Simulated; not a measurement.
# RhI3 monolayer in a perpendicular field

Wanted: the out-of-plane response of the RhI3 monolayer. A positive field points along +c.

Program: an electronic-structure code. Level of theory: plane-wave DFT, PBE-D3(BJ), built-in PAW. Results are calculated unless marked as measured.

**1. The structure**

The cell holds 8 atoms: 6 I and 2 Rh. Cell: a = 6.976 Å, b = 6.976 Å, c = 37.381 Å, α = 90.0°, β = 90.0°, γ = 120.0°. Vacuum lies along c.

**2. Relaxation**

The starting cell is a guess, so the in-plane lattice and the atoms are relaxed first, with the slab cut off from its images along the normal.

Input file input.yaml:

```yaml
crystal:
  lattice:
    - [6.9765, 0.0, 0.0]
    - [-3.48825, 6.0418262295, 0.0]
    - [0.0, 0.0, 37.381283998]
  atoms:
    - { symbol: I, position: [0.64, 0.0, 0.4574481711] }
    - { symbol: I, position: [0.0, 0.64, 0.4574481711] }
    - { symbol: I, position: [0.36, 0.36, 0.4574481711] }
    - { symbol: Rh, position: [0.3333333333, 0.6666666667, 0.5] }
    - { symbol: Rh, position: [0.6666666667, 0.3333333333, 0.5] }
    - { symbol: I, position: [0.36, 0.0, 0.5425518289] }
    - { symbol: I, position: [0.0, 0.36, 0.5425518289] }
    - { symbol: I, position: [0.64, 0.64, 0.5425518289] }
  periodic: [true, true, false]
kpoints:
  mp_grid: { grid: [6, 6, 1] }
hamiltonian:
  xc: pbe
  dispersion: d3bj
scf:
  occupations: { method: fermi_dirac, width: 0.05 }
  convergence: { dr2_threshold: 1.0e-09 }
relax:
  f_tol: 0.004
  max_steps: 90
  cell: {}
output:
  write_potential: true
  write_density: true
  volumetric_format: npy
```

Started as:

```sh
$ dft run input.yaml --threads 4 --pin off --max-ram 6144MiB --backend cpu --events-out ev --progress --plain --runs-dir out
```

The runs that follow: single point, field 0; atoms held, field 0.1 V/Å; single point, field -0.1 V/Å; response, atoms held. Settings of the main run: cutoff 420 eV, 6×6×1 k-mesh, smearing width 0.02585 eV, 1 layers, stack RhI3 monolayer.

Q: Predict the gap without field; and equivalent conductor thickness, atoms held.

The induced dipole equals that of a perfect conductor 5.38 Å thick, while the outer atoms lie 3.03 Å apart; an out-of-plane ε follows only once a thickness t is chosen, by 1 − 1/ε = 5.38 Å / t. The gap stays within 0.01 eV of 1.28 eV over the fields run, up to 0.1 V/Å in size. Semilocal functionals give gaps that are too small, and excitons are not included.

| Item | Value |
| --- | --- |
| gap without field | 1.28 eV |
| ionisation energy, upper face | 5.52 eV |
| electron affinity, upper face | 4.24 eV |
| equivalent conductor thickness, atoms held | 5.38 Å |

Spin-orbit coupling is left out, which matters for the bands of elements this heavy.

Measured cost of this study's runs, whether or not they are used above (PBE-D3(BJ), RhI3, 8 atoms, k-mesh 6×6×1, cutoff 420 eV), all on 4 threads of Arm Neoverse V1, shared host:

| run | runs | wall time |
| --- | --- | --- |
| cell relaxation | 1 | 86 s |
| SCF, bands and DOS | 1 | 64 s |
| SCF and bands | 2 | 64 s each |

[Logs are printed without paths, hosts, clocks, repeated set-up lines and the standing remarks that a program may print on its own settings, such as how far it seeks lower states.]

[Hosts, paths, dates, database ids (printed as entryN), source tags and the programs' standing remarks are cut or masked in the printed files.]

[Maps of the electrostatic potential energy from the program leave out the sawtooth potential of an applied field or a dipole correction, so their vacuum need not be flat; planar profiles and work functions include it.]
